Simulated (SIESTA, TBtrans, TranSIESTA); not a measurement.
# Green-function transport: Li chain with one Pd atom in line (relaxed at zero bias, lead layers held), part 2 of 2

Aim: the current through Li chain with one Pd atom in line (relaxed at zero bias, lead layers held) as the bias grows, with the potential solved under bias. The current runs along the third cell vector; the first and last atoms are layers of the leads.

SIESTA 5.4.2, TranSIESTA 5.4.2 and TBtrans 5.4.2; PBE, numerical atomic orbitals (DZP), PseudoDojo norm-conserving files converted to PSML; Green functions with half-infinite leads (the session's first sound run).

So far, conductance (G₀): step 5 (T(E) at 0 V, case first run) 0.814. Also open channels of the lead: step 5 0.999.

In doubt: a PseudoDojo file used here is known to give poor structures and forces, which bears on pressures, cells, forces and phonons.

## Step 7: The junction at zero bias: negf = false and bias = [0]

This step: PBE, numerical atomic orbitals (DZP), PseudoDojo norm-conserving files converted to PSML; periodic run of the junction (SIESTA 5.4.2).

Changed here: periodic cell. A periodic run needs no contour and no self-energies in its cycle; at zero bias it agrees with the open one where the leads screen well.

Contents of DEV.fdf:

```
SystemLabel DEV
NumberOfAtoms 11
NumberOfSpecies 2
%block ChemicalSpeciesLabel
  1 3 Li
  2 46 Pd
%endblock ChemicalSpeciesLabel
LatticeConstant 1.0 Ang
%block LatticeVectors
  9.000000 0.000000 0.000000
  0.000000 9.000000 0.000000
  0.000000 0.000000 31.780400
%endblock LatticeVectors
AtomicCoordinatesFormat Ang
%block AtomicCoordinatesAndAtomicSpecies
  4.500000 4.500000 1.475000 1
  4.500000 4.500000 4.425000 1
  4.500000 4.500000 7.375000 1
  4.500000 4.500000 10.402838 1
  4.500000 4.500000 13.594256 1
  4.500000 4.500000 15.890201 2
  4.500000 4.500000 18.186143 1
  4.500000 4.500000 21.377563 1
  4.500000 4.500000 24.405400 1
  4.500000 4.500000 27.355400 1
  4.500000 4.500000 30.305400 1
%endblock AtomicCoordinatesAndAtomicSpecies
XC.Functional GGA
XC.Authors PBE
PAO.BasisSize DZP
PAO.EnergyShift 0.01 Ry
PAO.SplitNorm 0.15
Mesh.Cutoff 300 Ry
ElectronicTemperature 300 K
Spin non-polarized
MaxSCFIterations 200
SCF.MustConverge true
SCF.DM.Tolerance 0.0001
SCF.H.Tolerance 0.001 eV
SCF.Mixer.Method Pulay
SCF.Mixer.Weight 0.1
SCF.Mixer.History 10
WriteMullikenPop 1
PAO.Polarization.NonPerturbative true
%block kgrid.MonkhorstPack
  1 0 0 0.0
  0 1 0 0.0
  0 0 5 0.0
%endblock kgrid.MonkhorstPack
%block TS.Elecs
  Left
  Right
%endblock TS.Elecs
%block TS.Elec.Left
  HS ELEC.TSHS
  chemical-potential Left
  semi-inf-direction -A3
  electrode-position 1
  bulk true
  Eta 0.0001 eV
  Out-of-core true
  tbt.Out-of-core false
%endblock TS.Elec.Left
%block TS.Elec.Right
  HS ELEC.TSHS
  chemical-potential Right
  semi-inf-direction +A3
  electrode-position end -1
  bulk true
  Eta 0.0001 eV
  Out-of-core true
  tbt.Out-of-core false
%endblock TS.Elec.Right
%block TS.ChemPots
  Left
  Right
%endblock TS.ChemPots
%block TS.ChemPot.Left
  mu V/2
  contour.eq
    begin
      C-Left
      T-Left
    end
%endblock TS.ChemPot.Left
%block TS.Contour.C-Left
  part circle
  from -110.0 eV + V/2 to -10 kT + V/2
  points 40
  method g-legendre
%endblock TS.Contour.C-Left
%block TS.Contour.T-Left
  part tail
  from prev to inf
  points 10
  method g-fermi
%endblock TS.Contour.T-Left
%block TS.ChemPot.Right
  mu -V/2
  contour.eq
    begin
      C-Right
      T-Right
    end
%endblock TS.ChemPot.Right
%block TS.Contour.C-Right
  part circle
  from -110.0 eV - V/2 to -10 kT - V/2
  points 40
  method g-legendre
%endblock TS.Contour.C-Right
%block TS.Contour.T-Right
  part tail
  from prev to inf
  points 10
  method g-fermi
%endblock TS.Contour.T-Right
TS.Elecs.Neglect.Principal true
TS.Contours.Eq.Pole 2.5 eV
%block TS.Contours.nEq
  neq
%endblock TS.Contours.nEq
%block TS.Contour.nEq.neq
  part line
  from -|V|/2 - 5 kT to |V|/2 + 5 kT
  delta 0.02 eV
  method mid-rule
%endblock TS.Contour.nEq.neq
SaveElectrostaticPotential true
DM.UseSaveDM true
SolutionMethod diagon
TS.HS.Save true
```

Launch:

```bash
$ OMP_NUM_THREADS=1 mpirun -n 2 siesta DEV.fdf > main.v0.scf0.out
```

Run time: 1.9 min. Hardware: 2 MPI ranks of Intel Xeon Platinum 8259CL at 2.50GHz (Skylake/Cascade Lake), shared host; peak memory 0.85 GiB.

This step gave:

```yaml
free_energy: -5630.5236 eV
fermi_energy: -3.484 eV
lead_step: 0.008506 eV
```

Counted from each run's Fermi level, the end layer's on-site energies lie 0.0085 eV from those of the bulk electrode, a small step on average.

## Step 8: T(E) at 0 V: negf = false and bias = [0]

This step: PBE, numerical atomic orbitals (DZP), PseudoDojo norm-conserving files converted to PSML; Hamiltonian of the periodic cell between leads' self-energies (TBtrans 5.4.2).

Contents of TBT.fdf:

```
TS.Voltage 0 eV
TBT.HS DEV.TSHS
%block TBT.k
  1 0 0 0.0
  0 1 0 0.0
  0 0 1 0.0
%endblock TBT.k
%block TBT.Contour.line
  from -2.0125 eV to 2.0125 eV
  delta 0.025 eV
  method mid-rule
%endblock TBT.Contour.line
TBT.T.Bulk true
TBT.DOS.Gf true
TBT.T.Eig 3
TBT.Elecs.Eta 0.0001 eV
TBT.DOS.A true
TBT.Current.Orb true
%include DEV.fdf
```

Launch:

```bash
$ OMP_NUM_THREADS=1 mpirun -n 2 tbtrans TBT.fdf > main.v0.tbt0.out
```

It took 1.1 s on 2 MPI ranks; peak memory 0.2 GiB.

This step gave:

- transmission at the Fermi level: 0.8134
- conductance: 0.8185 G₀
- thermopower: 9.721 μV/K

One spin; set to 0 where a lead has no channel. Table of transmission by energy, zero at the Fermi level:

```csv
energy (eV),transmission
-2.000,0
-1.900,0
-1.800,0
-1.700,0
-1.600,0
-1.500,0
-1.400,0
-1.300,0
-1.200,0
-1.100,0
-1.000,0
-0.900,0
-0.800,0
-0.700,6.5e-4
-0.600,0.00951
-0.500,0.0550
-0.400,0.218
-0.300,0.614
-0.200,0.976
-0.175,0.998
-0.100,0.946
0.000,0.813
0.100,0.726
0.200,0.685
0.300,0.672
0.400,0.673
0.500,0.676
0.600,0.671
0.700,0.650
0.800,0.608
0.900,0.544
1.000,0.460
1.100,0.364
1.200,0.267
1.300,0.177
1.400,0.0969
1.500,0.0290
1.600,0.0232
1.700,0.0716
1.800,0.164
1.900,0.321
2.000,0.553
```

The conductance is 0.818 G0, 0.54 % over that of the case first run. At the Fermi level one eigenchannel carries it, with T = 0.81. By hand: Mott's formula S = −(π²k²T/3e) d ln T/dE has the factor 7.33 µV/K × eV at 300 K; T(−0.05 eV) = 0.8771 and T(+0.05 eV) = 0.7628 give a slope of -1.40 per eV and S ≈ 10.2 µV/K, against 9.72 from the full integral.

## Step 9: What came out

| Item | Value |
| --- | --- |
| conductance, first run | 0.814 G₀ |
| conductance, periodic cell | 0.818 G₀ |
| largest force component left on a free atom in the relaxation shown, at its settings | 0.0272 eV/Å |

The zero-bias conductance is 0.814 G0; for this first case no current-voltage curve was obtained, because fewer than two biased runs ended. In the case first run the junction passes 81 % of what the lead's channels allow. No spin polarisation was allowed, although thin structures of Pd can carry moments. The leads are evenly spaced chains of single atoms, an idealisation: real ones can dimerise or buckle, and some carry moments. Of the session's 8 records, 1 is not shown: repeated electrode runs and relaxations, cycles of the same form as earlier ones, some side tests of settings, or summaries that rest on unsound runs.

[Logs are printed without paths, hosts, clocks, repeated set-up lines and the standing remarks that a program may print on its own settings, such as how far it seeks lower states.]

[Hosts, paths, dates, database ids (printed as entryN), source tags and the programs' standing remarks are cut or masked in the printed files.]
